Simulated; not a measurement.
# The 2H-WTe2 bilayer (2H stacking) under a gate, part 2 of 3

How does the 2H-WTe2 bilayer (2H stacking) take up charge from its gate?

Plane-wave DFT, PBE-D3(BJ), built-in PAW.

So far. Step 2 (Relaxing the slab): The lattice constant a goes from 3.550 to 3.505 Å.

## (3) Gated layer, added electrons 0, start network

The slab is cut off from its images along the normal. A charged sheet stands for each gate, the layer takes the opposite charge, and a barrier ahead of the sheet keeps electrons from leaking to it. The uncharged case sets the zero; a dense mesh is needed because few carriers fill a small part of the zone.

The cell differs from the one that the last finished run ended in (c 53.567 → 51.816 Å).

input.yaml reads:

```yaml
crystal:
  lattice:
    - [3.5047552836, 0.0, 0.0]
    - [-1.7523776418, 3.0352071096, 0.0]
    - [0.0, 0.0, 51.8161421221]
  atoms:
    - { symbol: Te, position: [0.3333333333, 0.6666666667, 0.3985244589] }
    - { symbol: W, position: [0.0, 0.0, 0.433730059] }
    - { symbol: Te, position: [0.3333333333, 0.6666666667, 0.468964114] }
    - { symbol: Te, position: [0.0, 0.0, 0.531035886] }
    - { symbol: W, position: [0.3333333333, 0.6666666667, 0.566269941] }
    - { symbol: Te, position: [0.0, 0.0, 0.6014755411] }
  periodic: [true, true, false]
  symmetry: { detect: true }
kpoints:
  mp_grid: { grid: [48, 48, 1] }
  band_path:
    path: [[0, 0, 0], [0.5, 0, 0], [0.33333333, 0.33333333, 0], [0, 0, 0]]
    npoints: 16
hamiltonian:
  xc: pbe
  dispersion: d3bj
scf:
  occupations: { method: fermi_dirac, width: 0.02585 }
  convergence: { dr2_threshold: 1.0e-10 }
output:
  forces: true
  eigenvalues: true
  dos: { projected: true, e_range: [-3, 3], de: 0.01 }
  write_potential: true
  write_density: true
  volumetric_format: npy
  elf: true
external_charges:
  - { charge: 0, barrier: 10, axis: 3, height: 34.666, sigma: 0.25 }
```

Run with:

```
dft run input.yaml --threads 4 --pin off --max-ram 16384MiB --backend cpu --events-out ev --progress --plain --runs-dir out
```

Numbers of over 12 decimals in the logs are rounded to 6 here.

Output:

```text
[...]
Crystal: 6 atoms, lattice volume = 551.202 Å³
Basis set: ecut = 420 eV, 10715 PW (Γ), exchange–correlation on 48×48×720 points (8 copies of the dense FFT grid, shifted against one another)
Bands: 56, of which v1, the nominal top of the filled ones, is band 46 counted from 1 (45 counted from 0)
Symmetry: 6 space group operations
k-points: 217 of 2304 (time reversal used)
[...]
SCF iter   1: F=—  HF=-48692.560409 eV  |F-HF|=—  |Δ(HF+E_count)|=         —  Δρ=2.26e-3  dr2=4.74e-2  ethr=1.77e-3  ⟨swp⟩=20.1  Hψ=89259  notcnv=0  defer=92
[...]
SCF iter  15: F=-48692.570064 eV  HF=-48692.570064 eV  |F-HF|=1.24e-10  |Δ(HF+E_count)|=  4.22e-10  Δρ=2.31e-8  dr2=2.62e-11  ethr=1.00e-12  ⟨swp⟩=9.1  Hψ=71530  notcnv=0
SCF 1 converged in 15 iterations: F = -48692.570064 eV  dr2 = 2.62e-11
[...]
NSCF: frozen V_eff on 49 k-points
[...]
SCF converged after 15 iterations
Free energy (F): -48692.570064 eV
[...]
Internal energy: -48692.570064 eV  (E = F + TS)
E sigma→0 (E₀):  -48692.570064 eV
Fermi energy:    -4.063287 eV
[...]
--- Forces (eV/Å), atoms and charges each counted from 1 ---
  atom   1  Te    -0.00000000     0.00000000    -0.00064689
  atom   2  W      0.00000000    -0.00000000     0.00018047
  atom   3  Te    -0.00000000     0.00000000    -0.00026349
  atom   4  Te     0.00000000    -0.00000000     0.00043578
  atom   5  W      0.00000000     0.00000000    -0.00340179
  atom   6  Te     0.00000000    -0.00000000    -0.01138666
  external charge   1     0.00000000     0.00000000     0.01508353
  max |Σ_I F_I| component, the external charges' with the atoms': 9.45e-7 eV/Å
--- Band table (eV; the first three rows and the last of 217) ---
  k-point 0: bands = [... 42 lower, -5.4330, -5.4330, -5.3993, -4.5667, -1.5100, -1.5100, -1.4020, -1.4020, ... 6 higher]
  k-point 1: bands = [... 42 lower, -5.4451, -5.4429, -5.3893, -4.5690, -1.5374, -1.5076, -1.4301, -1.3931, ... 6 higher]
  k-point 2: bands = [... 42 lower, -5.4684, -5.4484, -5.3734, -4.5774, -1.6129, -1.5103, -1.5038, -1.3789, ... 6 higher]
  k-point 216: bands = [... 42 lower, -6.5757, -6.5742, -4.7384, -4.5414, -3.3988, -3.3984, -2.9860, -2.3127, ... 6 higher]
```

It took 3.8 min on 4 threads of Intel Xeon Platinum 8488C (Sapphire Rapids), shared host; peak memory 4.1 GiB; 15 min of CPU time.

Reading the cycles: dr2 is the Hartree energy of the density residual (eV), the measure of convergence; HF is the Harris–Foulkes estimate of the energy, which meets the free energy F at convergence.

Numbers from this step:

```
gap on the k-mesh                                                                   : 0.9714 eV
gap along the path                                                                  : 0.9714 eV
smallest direct gap along the path                                                  : 1.143 eV
gap, the smaller of path and mesh                                                   : 0.9714 eV
potential beyond the upper barrier and gate, less the barrier, from the Fermi level : 4.029 eV
```

Running mean over a fixed 2.7 Å (it still follows the layers) of the planar mean; beyond a gate it holds the 10 eV model barrier. Electron's electrostatic potential energy less the Fermi level against z:

```csv
z (Å),electron's electrostatic potential energy less the Fermi level (eV)
4,4.10
6,4.10
8,4.10
10,4.10
12,4.10
14,4.10
16,4.10
18,3.85
20,-0.684
22,-8.00
24,-4.69
26,-0.745
28,-5.60
30,-7.64
32,-0.0687
34,6.46
36,13.6
38,14.0
40,14.0
42,14.0
44,14.0
46,14.0
```

The density of states has structure finer than the step of the table below, so its rows give means over 0.2 eV, whole bins alone (the curve runs from -3 to 2.49 eV). Peaks (eV: height): -2.53: 11.8, -1.29: 10.3, -1.08: 10.6, 1.32: 15.5, 1.41: 13.8, 1.47: 11.9, 1.57: 17.4.

The density of states by energy, zero at the Fermi level of the run, which the smearing sets inside the gap; means over each step:

| energy (eV) | density of states (states/eV a cell) |
| --- | --- |
| -2.8 | 3.63 |
| -2.6 | 5.54 |
| -2.4 | 7.91 |
| -2.2 | 7.35 |
| -2.0 | 7.37 |
| -1.8 | 6.15 |
| -1.6 | 4.11 |
| -1.4 | 5.28 |
| -1.2 | 5.38 |
| -1.0 | 7.18 |
| -0.8 | 3.15 |
| -0.6 | 1.21 |
| -0.4 | 0.0464 |
| -0.2 | 0 |
| 0.0 | 0 |
| 0.2 | 0 |
| 0.4 | 0.0342 |
| 0.6 | 1.50 |
| 0.8 | 3.15 |
| 1.0 | 4.57 |
| 1.2 | 6.76 |
| 1.4 | 9.35 |
| 1.6 | 9.96 |
| 1.8 | 6.36 |
| 2.0 | 5.41 |
| 2.2 | 5.46 |

Projected DOS per atom over height of the atomic layer and energy from the Fermi level. Layers: Te W Te Te W Te from below.

Ten even steps from '0' (0.00 states/eV) to '9' (3.21 states/eV), each cell a mean:
```
121121
142241
141141
291192
191191
150051
040040
010010
000000
000000
000000
000000
010010
141141
252252
251152
131131
242242
343343
443344
232232
131131
```
Columns: height of the atomic layer (Å) from 20.6 to 31.2 (not evenly spaced); rows upwards: energy from the Fermi level (eV) from -2.98 to 2.47.

Electronic bands along the path, in eV, zero at the Fermi level of the run, which the smearing sets inside the gap:

| point | band 43 | band 44 | band 45 | band 46 | band 47 | band 48 | band 49 | band 50 |
| --- | --- | --- | --- | --- | --- | --- | --- | --- |
| Γ | -1.37 | -1.37 | -1.34 | -0.50 | 2.55 | 2.55 | 2.66 | 2.66 |
| halfway | -1.66 | -1.60 | -1.55 | -1.43 | 0.94 | 1.26 | 1.62 | 1.83 |
| M | -1.63 | -1.57 | -1.10 | -0.90 | 1.30 | 1.32 | 1.47 | 1.69 |
| halfway | -2.55 | -2.36 | -0.98 | -0.77 | 1.12 | 1.19 | 1.62 | 1.82 |
| K | -2.51 | -2.51 | -0.68 | -0.48 | 0.66 | 0.66 | 1.08 | 1.75 |
| halfway | -1.71 | -1.60 | -1.20 | -1.11 | 0.58 | 0.99 | 1.40 | 1.54 |
| Γ | -1.37 | -1.37 | -1.34 | -0.50 | 2.55 | 2.55 | 2.66 | 2.66 |

Electrostatic potential energy in the ca plane at fractional y = 0.667, with atoms of Te and W within 0.2 Å of it. With pseudopotentials it is smooth inside the atoms' cores, unlike the true potential.

Ten even steps from '0' (-26 eV) to '9' (12 eV), each cell a mean:
```
66666666666666666655555323455555666653224555
66666666666666666666555322355566666653124556
66666666666666666554455433455445666654334554
66666666666666665410024555541002466665555410
66666666666666665137712555412772256666654100
66666666666666664189961455407996156666654000
66666666666666664169941555405994156666654000
66666666666666665213203555520221356665555200
66666666666666666532245444443224566655445432
```
Columns run along c (16.0 Å, from fractional 0.26 to 0.57 of the cell; values clipped at the 3rd and 97th percentile), rows up along a (3.5 Å). Atoms in or near the plane, at fractional coordinates: Te at (0.40, 0.33), Te at (0.47, 0.33), W at (0.57, 0.33).

Valence density in the ca plane at fractional y = 0.667, with atoms of Te and W within 0.2 Å of it. It is the smooth field of the valence electrons, not physical close to the nuclei.

Ten steps, logarithmic in the rise over the least value, from '0' (0 e/Å³) to '9' (14 e/Å³), each cell a mean:
```
00000000000000000011222233222111000112332221
00000000000000000011112233221111000122332211
00000000000000000112222222222221100112222222
00000000000000001234432222223443210011222234
00000000000000012368753211236875311001112467
00000000000000012489973211248997421000112577
00000000000000012479963211237997321000112477
00000000000000001346643222234664210011122356
00000000000000001123322222223332110012222223
```
Columns run along c (16.0 Å, from fractional 0.26 to 0.57 of the cell), rows up along a (3.5 Å). Atoms in or near the plane, at fractional coordinates: Te at (0.40, 0.33), Te at (0.47, 0.33), W at (0.57, 0.33).

ELF in the ca plane at fractional y = 0.667, with atoms of Te and W within 0.2 Å of it. It is the smooth field of the valence electrons, not physical close to the nuclei.

Values, 5 rows by 16 columns, each cell a mean:
```
0.00 0.00 0.00 0.00 0.01 0.05 0.21 0.34 0.20 0.20 0.33 0.21 0.18 0.61 0.51 0.41
0.00 0.00 0.00 0.00 0.03 0.28 0.51 0.50 0.31 0.28 0.50 0.47 0.19 0.53 0.54 0.32
0.00 0.00 0.00 0.01 0.21 0.74 0.53 0.24 0.40 0.37 0.28 0.45 0.36 0.18 0.34 0.50
0.00 0.00 0.00 0.01 0.26 0.79 0.44 0.13 0.37 0.34 0.18 0.36 0.40 0.10 0.27 0.49
0.00 0.00 0.00 0.00 0.09 0.51 0.62 0.48 0.39 0.35 0.49 0.57 0.24 0.40 0.50 0.35
```
Columns run along c (16.0 Å, from fractional 0.26 to 0.57 of the cell), rows up along a (3.5 Å). Atoms in or near the plane, at fractional coordinates: Te at (0.40, 0.33), Te at (0.47, 0.33), W at (0.57, 0.33).

The gap, the smaller of path and mesh, is 0.971 eV.

## (4) Gated layer, added electrons 1×10¹³ per cm²

input.yaml: that of step 3 with these lines changed.

```diff
@@ -14,2 +14,3 @@
   symmetry: { detect: true }
+total_charge: -0.010638
 kpoints:
@@ -28,3 +29,2 @@
   eigenvalues: true
-  dos: { projected: true, e_range: [-3, 3], de: 0.01 }
   write_potential: true
@@ -32,4 +32,4 @@
   volumetric_format: npy
-  elf: true
 external_charges:
   - { charge: 0, barrier: 10, axis: 3, height: 34.666, sigma: 0.25 }
+  - { charge: 0.010638, axis: 3, height: 36.166, sigma: 0.5 }
```

Output:

```text
[...]
Crystal: 6 atoms, lattice volume = 551.202 Å³
Basis set: ecut = 420 eV, 10715 PW (Γ), exchange–correlation on 48×48×720 points (8 copies of the dense FFT grid, shifted against one another)
Bands: 56, of which v1, the nominal top of the filled ones, is band 46 counted from 1 (45 counted from 0)
Symmetry: 6 space group operations
k-points: 217 of 2304 (time reversal used)
[...]
SCF iter   1: F=—  HF=-48693.387069 eV  |F-HF|=—  |Δ(HF+E_count)|=         —  Δρ=1.51e-2  dr2=4.68e0  ethr=3.10e-3  ⟨swp⟩=22.2  Hψ=91113  notcnv=0
[...]
SCF iter  21: F=-48692.604865 eV  HF=-48692.604865 eV  |F-HF|=1.16e-10  |Δ(HF+E_count)|=  3.64e-11  Δρ=1.67e-8  dr2=1.65e-11  ethr=1.00e-12  ⟨swp⟩=10.8  Hψ=75290  notcnv=0
SCF 1 converged in 21 iterations: F = -48692.604865 eV  dr2 = 1.65e-11
[...]
SCF converged after 21 iterations
an eigenvalue changed by more than its tolerance at an iteration that met the thresholds in force, so the SCF went on 2 times, its first undamped step at iteration 19: the last check found none over its tolerance
Free energy (F): -48692.604865 eV
[...]
Internal energy: -48692.603999 eV  (E = F + TS)
E sigma→0 (E₀):  -48692.604432 eV
Entropy (-TS):   -0.000866 eV (-0.144 meV/atom)
Fermi energy:    -3.268192 eV
[...]
--- Forces (eV/Å), atoms and charges each counted from 1 ---
  atom   1  Te    -0.00000000     0.00000000    -0.00305947
  atom   2  W      0.00000000    -0.00000000     0.00204975
  atom   3  Te    -0.00000000     0.00000000     0.00165535
  atom   4  Te     0.00000000    -0.00000000    -0.01302180
  atom   5  W     -0.00000000     0.00000000     0.01698917
  atom   6  Te     0.00000000    -0.00000000    -0.02028249
  external charge   1     0.00000000     0.00000000     0.01663175
  external charge   2     0.00000000     0.00000000    -0.00096165
  max |Σ_I F_I| component, the external charges' with the atoms': 6.04e-7 eV/Å
--- Band table (eV; the first three rows and the last of 217) ---
  k-point 0: bands = [... 42 lower, -5.0869, -5.0869, -5.0733, -4.2332, -1.1816, -1.1816, -1.0694, -1.0694, ... 6 higher]
  k-point 1: bands = [... 42 lower, -5.1012, -5.0968, -5.0589, -4.2356, -1.2090, -1.1787, -1.0978, -1.0616, ... 6 higher]
  k-point 2: bands = [... 42 lower, -5.1262, -5.1136, -5.0415, -4.2439, -1.2848, -1.1788, -1.1733, -1.0523, ... 6 higher]
  k-point 216: bands = [... 42 lower, -6.2710, -6.2224, -4.4090, -4.2068, -3.0907, -3.0414, -2.6580, -1.9840, ... 6 higher]
```

The job ended after 5.2 min (4 threads; peak memory 4.1 GiB; 21 min of CPU time).

Numbers from this step:

```
energy at zero smearing                                                             : -48692.6044 eV
potential beyond the upper barrier and gate, less the barrier, from the Fermi level : 2.875 eV
```

Electronic bands along the path, in eV, zero at the Fermi level:

```csv
point,band 43,band 44,band 45,band 46,band 47,band 48,band 49,band 50
Γ,-1.82,-1.82,-1.81,-0.96,2.09,2.09,2.20,2.20
halfway,-2.14,-2.06,-2.01,-1.89,0.47,0.79,1.16,1.37
M,-2.10,-2.02,-1.57,-1.36,0.82,0.88,1.00,1.23
halfway,-3.02,-2.82,-1.45,-1.23,0.65,0.73,1.16,1.35
K,-3.00,-2.95,-1.14,-0.94,0.18,0.23,0.61,1.28
halfway,-2.18,-2.06,-1.67,-1.56,0.11,0.53,0.93,1.07
Γ,-1.82,-1.82,-1.81,-0.96,2.09,2.09,2.20,2.20
```

Against the uncharged case this takes +1.15 V.

## (5) Gated layer, added electrons 3×10¹³ per cm²

input.yaml: that of step 4 with these lines changed.

```diff
@@ -14,3 +14,3 @@
   symmetry: { detect: true }
-total_charge: -0.010638
+total_charge: -0.031913
 kpoints:
@@ -34,2 +34,2 @@
   - { charge: 0, barrier: 10, axis: 3, height: 34.666, sigma: 0.25 }
-  - { charge: 0.010638, axis: 3, height: 36.166, sigma: 0.5 }
+  - { charge: 0.031913, axis: 3, height: 36.166, sigma: 0.5 }
```

Output:

```text
[...]
Crystal: 6 atoms, lattice volume = 551.202 Å³
Basis set: ecut = 420 eV, 10715 PW (Γ), exchange–correlation on 48×48×720 points (8 copies of the dense FFT grid, shifted against one another)
Bands: 56, of which v1, the nominal top of the filled ones, is band 46 counted from 1 (45 counted from 0)
Symmetry: 6 space group operations
k-points: 217 of 2304 (time reversal used)
[...]
--- Band table (eV; the first three rows and the last of 217) ---
  k-point 0: bands = [... 42 lower, -4.4257, -4.3946, -4.3946, -3.5719, -0.5447, -0.5447, -0.4063, -0.4063, ... 6 higher]
  k-point 1: bands = [... 42 lower, -4.4377, -4.4046, -4.3830, -3.5741, -0.5724, -0.5400, -0.4361, -0.4031, ... 6 higher]
  k-point 2: bands = [... 42 lower, -4.4568, -4.4341, -4.3651, -3.5823, -0.6496, -0.5290, -0.5220, -0.4072, ... 6 higher]
  k-point 216: bands = [... 42 lower, -5.6574, -5.5346, -3.7660, -3.5360, -2.4693, -2.3462, -2.0123, -1.3302, ... 6 higher]
[key lines of the parts left out:]
SCF converged after 17 iterations
Free energy (F): -48692.653395 eV
Fermi energy:    -2.585569 eV
```

Run time: 3.9 min. Hardware: 4 threads; peak memory 4.1 GiB.

The electronic bands at the labelled points (eV, zero at the Fermi level):

```csv
point,band 43,band 44,band 45,band 46,band 47,band 48,band 49,band 50
Γ,-1.84,-1.81,-1.81,-0.99,2.04,2.04,2.18,2.18
halfway,-2.19,-2.05,-2.05,-1.90,0.43,0.76,1.12,1.33
M,-2.16,-2.02,-1.61,-1.37,0.76,0.89,0.95,1.21
halfway,-3.06,-2.84,-1.49,-1.25,0.60,0.73,1.13,1.29
K,-3.07,-2.95,-1.18,-0.95,0.12,0.24,0.57,1.26
halfway,-2.24,-2.07,-1.72,-1.57,0.07,0.49,0.89,1.03
Γ,-1.84,-1.81,-1.81,-0.99,2.04,2.04,2.18,2.18
```

Against the uncharged case this takes +2.53 V.

## (6) Gated layer, added electrons 6×10¹³ per cm²

input.yaml: that of step 5 with these lines changed.

```diff
@@ -14,3 +14,3 @@
   symmetry: { detect: true }
-total_charge: -0.031913
+total_charge: -0.063826
 kpoints:
@@ -34,2 +34,2 @@
   - { charge: 0, barrier: 10, axis: 3, height: 34.666, sigma: 0.25 }
-  - { charge: 0.031913, axis: 3, height: 36.166, sigma: 0.5 }
+  - { charge: 0.063826, axis: 3, height: 36.166, sigma: 0.5 }
```

Output:

```text
[...]
Crystal: 6 atoms, lattice volume = 551.202 Å³
Basis set: ecut = 420 eV, 10715 PW (Γ), exchange–correlation on 48×48×720 points (8 copies of the dense FFT grid, shifted against one another)
Bands: 56, of which v1, the nominal top of the filled ones, is band 46 counted from 1 (45 counted from 0)
Symmetry: 6 space group operations
k-points: 217 of 2304 (time reversal used)
[...]
--- Band table (eV; the first three rows and the last of 217) ---
  k-point 0: bands = [... 42 lower, -3.4703, -3.3918, -3.3918, -2.5992, 0.3877, 0.3877, 0.5600, 0.5600, ... 6 higher]
  k-point 1: bands = [... 42 lower, -3.4785, -3.4018, -3.3842, -2.6014, 0.3587, 0.3938, 0.5257, 0.5560, ... 6 higher]
  k-point 2: bands = [... 42 lower, -3.4970, -3.4314, -3.3688, -2.6094, 0.2770, 0.4107, 0.4276, 0.5352, ... 6 higher]
  k-point 216: bands = [... 42 lower, -4.7390, -4.5376, -2.8231, -2.5481, -1.5383, -1.3423, -1.0667, -0.3666, ... 6 higher]
[key lines of the parts left out:]
SCF converged after 15 iterations
Free energy (F): -48692.676586 eV
Fermi energy:    -1.610996 eV
```

Elapsed: 3.8 min, on 4 threads; peak memory 4.1 GiB; 15 min of CPU time.

Electronic bands along the path, in eV, zero at the Fermi level:

| point | band 43 | band 44 | band 45 | band 46 | band 47 | band 48 | band 49 | band 50 |
| --- | --- | --- | --- | --- | --- | --- | --- | --- |
| Γ | -1.86 | -1.78 | -1.78 | -0.99 | 2.00 | 2.00 | 2.17 | 2.17 |
| halfway | -2.23 | -2.08 | -2.03 | -1.88 | 0.38 | 0.75 | 1.08 | 1.30 |
| M | -2.21 | -1.99 | -1.65 | -1.36 | 0.72 | 0.91 | 0.92 | 1.22 |
| halfway | -3.10 | -2.83 | -1.52 | -1.23 | 0.55 | 0.76 | 1.11 | 1.24 |
| K | -3.13 | -2.93 | -1.21 | -0.94 | 0.07 | 0.27 | 0.54 | 1.24 |
| halfway | -2.30 | -2.06 | -1.76 | -1.54 | 0.04 | 0.48 | 0.84 | 1.01 |
| Γ | -1.86 | -1.78 | -1.78 | -0.99 | 2.00 | 2.00 | 2.17 | 2.17 |

Against the uncharged case this takes +4.52 V.

## (7) Gated layer, added electrons 10×10¹³ per cm²

input.yaml: that of step 6 with these lines changed.

```diff
@@ -14,3 +14,3 @@
   symmetry: { detect: true }
-total_charge: -0.063826
+total_charge: -0.106377
 kpoints:
@@ -34,2 +34,2 @@
   - { charge: 0, barrier: 10, axis: 3, height: 34.666, sigma: 0.25 }
-  - { charge: 0.063826, axis: 3, height: 36.166, sigma: 0.5 }
+  - { charge: 0.106377, axis: 3, height: 36.166, sigma: 0.5 }
```

Output:

```text
[...]
Crystal: 6 atoms, lattice volume = 551.202 Å³
Basis set: ecut = 420 eV, 10715 PW (Γ), exchange–correlation on 48×48×720 points (8 copies of the dense FFT grid, shifted against one another)
Bands: 56, of which v1, the nominal top of the filled ones, is band 46 counted from 1 (45 counted from 0)
Symmetry: 6 space group operations
k-points: 217 of 2304 (time reversal used)
[...]
--- Band table (eV; the first three rows and the last of 217) ---
  k-point 0: bands = [... 42 lower, -2.2398, -2.1209, -2.1209, -1.3506, 1.5913, 1.5913, 1.7905, 1.7905, ... 6 higher]
  k-point 1: bands = [... 42 lower, -2.2465, -2.1309, -2.1146, -1.3528, 1.5561, 1.5980, 1.7358, 1.7815, ... 6 higher]
  k-point 2: bands = [... 42 lower, -2.2631, -2.1605, -2.1006, -1.3606, 1.4565, 1.6172, 1.6211, 1.7497, ... 6 higher]
  k-point 216: bands = [... 42 lower, -3.5415, -3.2712, -1.6052, -1.2860, -0.3241, -0.0707, 0.1469, 0.8712, ... 6 higher]
[key lines of the parts left out:]
SCF converged after 16 iterations
Free energy (F): -48692.619309 eV
Fermi energy:    -0.372693 eV
```

Wall time 4 min (4 threads); peak memory 4.1 GiB; 16 min of CPU time.

Against the uncharged case this takes +7.03 V.

(Continued in part 3 of 3.)

[Logs are printed without paths, hosts, clocks, repeated set-up lines and the standing remarks that a program may print on its own settings, such as how far it seeks lower states.]

[Hosts, paths, dates, database ids (printed as entryN), source tags and the programs' standing remarks are cut or masked in the printed files.]

[Maps of the electrostatic potential energy from the program leave out the sawtooth potential of an applied field or a dipole correction, so their vacuum need not be flat; planar profiles and work functions include it.]
